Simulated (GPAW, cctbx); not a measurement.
## What do these deviations say about the bonding?

Li3Cr, P-6m2 (no. 187), a = 2.9012 Å, b = 2.9012 Å, c = 9.7538 Å, α = 90.00°, β = 90.00°, γ = 120.00°.

| atom | mult. | x | y | z |
| --- | --- | --- | --- | --- |
| Cr1 | 1 | 0 | 0 | 0 |
| Li1 | 2 | 1/3 | 2/3 | 0.7614 |
| Li2 | 1 | 0 | 0 | 1/2 |

The start was made by putting kin elements into a known structure type; the compound need not exist, or be stable, in this form.

Absolute values of the static structure factors of the conventional cell from DFT (PBE, GPAW) against free spherical atoms, in electrons:

| hkl | d (Å) | free atoms | crystal |
| --- | --- | --- | --- |
| 001 | 9.754 | 20.98 | 20.98 |
| 002 | 4.877 | 19.50 | 19.40 |
| 003 | 3.251 | 17.10 | 16.85 |
| 100 | 2.513 | 18.43 | 18.19 |
| 004 | 2.438 | 23.01 | 22.69 |
| 101 | 2.433 | 16.12 | 15.93 |
| 102 | 2.233 | 20.88 | 20.68 |
| 103 | 1.988 | 15.17 | 15.05 |
| 005 | 1.951 | 15.80 | 15.63 |
| 104 | 1.750 | 15.63 | 15.55 |

**Question.** Which way does charge move, and which reflections show it best?

Project each element's phase sum on the total phase. |F| rises if density moves to atoms that scatter in phase and falls if it moves to atoms that scatter against it; the rule is for low angles, since changes of shape take over beyond. Where all elements are in phase the terms compete, and the compactness of the donor's and the acceptor's density matters too.

| hkl | Cr in phase | Li in phase | change (e) | (%) |
| --- | --- | --- | --- | --- |
| 001 | +1.0 | -0.9 | -0.01 | 0.0 |
| 002 | +1.0 | -1.0 | -0.10 | -0.5 |
| 003 | +1.0 | -1.4 | -0.25 | -1.5 |
| 100 | +1.0 | +0.3 | -0.24 | -1.3 |
| 004 | +1.0 | +2.9 | -0.32 | -1.4 |
| 101 | +1.0 | -1.1 | -0.19 | -1.2 |
| 102 | +1.0 | +2.2 | -0.20 | -1.0 |
| 103 | +1.0 | -0.8 | -0.12 | -0.8 |

Low-angle reflections that set elements apart and change by more than 0.05 e: 002, 003, 100, 101 and 103 (001 hardly moves and tells little). The signs fit a gain of density on Li and a loss on Cr. The best witness is 003, -1.5 %, where Li enters with -1.4. The real-space density agrees: Voronoi charges Cr +0.08, Li -0.03 e. The shortest bond, Cr–Li, has Δρ = +0.01 e/Å³ at its midpoint, with no localised bond charge. Limits: a ferromagnetic start is the only order tried, and the real ground state may be antiferromagnetic or insulating.

Measured cost of the runs behind these results (Li3Cr), on shared hosts:

| program | run | level | atoms | k-mesh | cutoff | hardware | wall time |
| --- | --- | --- | --- | --- | --- | --- | --- |
| GPAW | relaxation | PBE, spin-polarised | 4 | 8×8×2 | 670 eV | 4 MPI ranks of Arm Neoverse V2 | 1.8 min |
| GPAW | SCF and density | PBE, spin-polarised | 4 | 9×9×3 | 550 eV | 4 MPI ranks of Arm Neoverse V2 | 9.7 s |
| cctbx | structure factors | – | – | – | – | 1 thread of Arm Neoverse V2 | 0.22 s |

Each time is that of one step. Some steps read the files of earlier runs, which need not all be listed here.
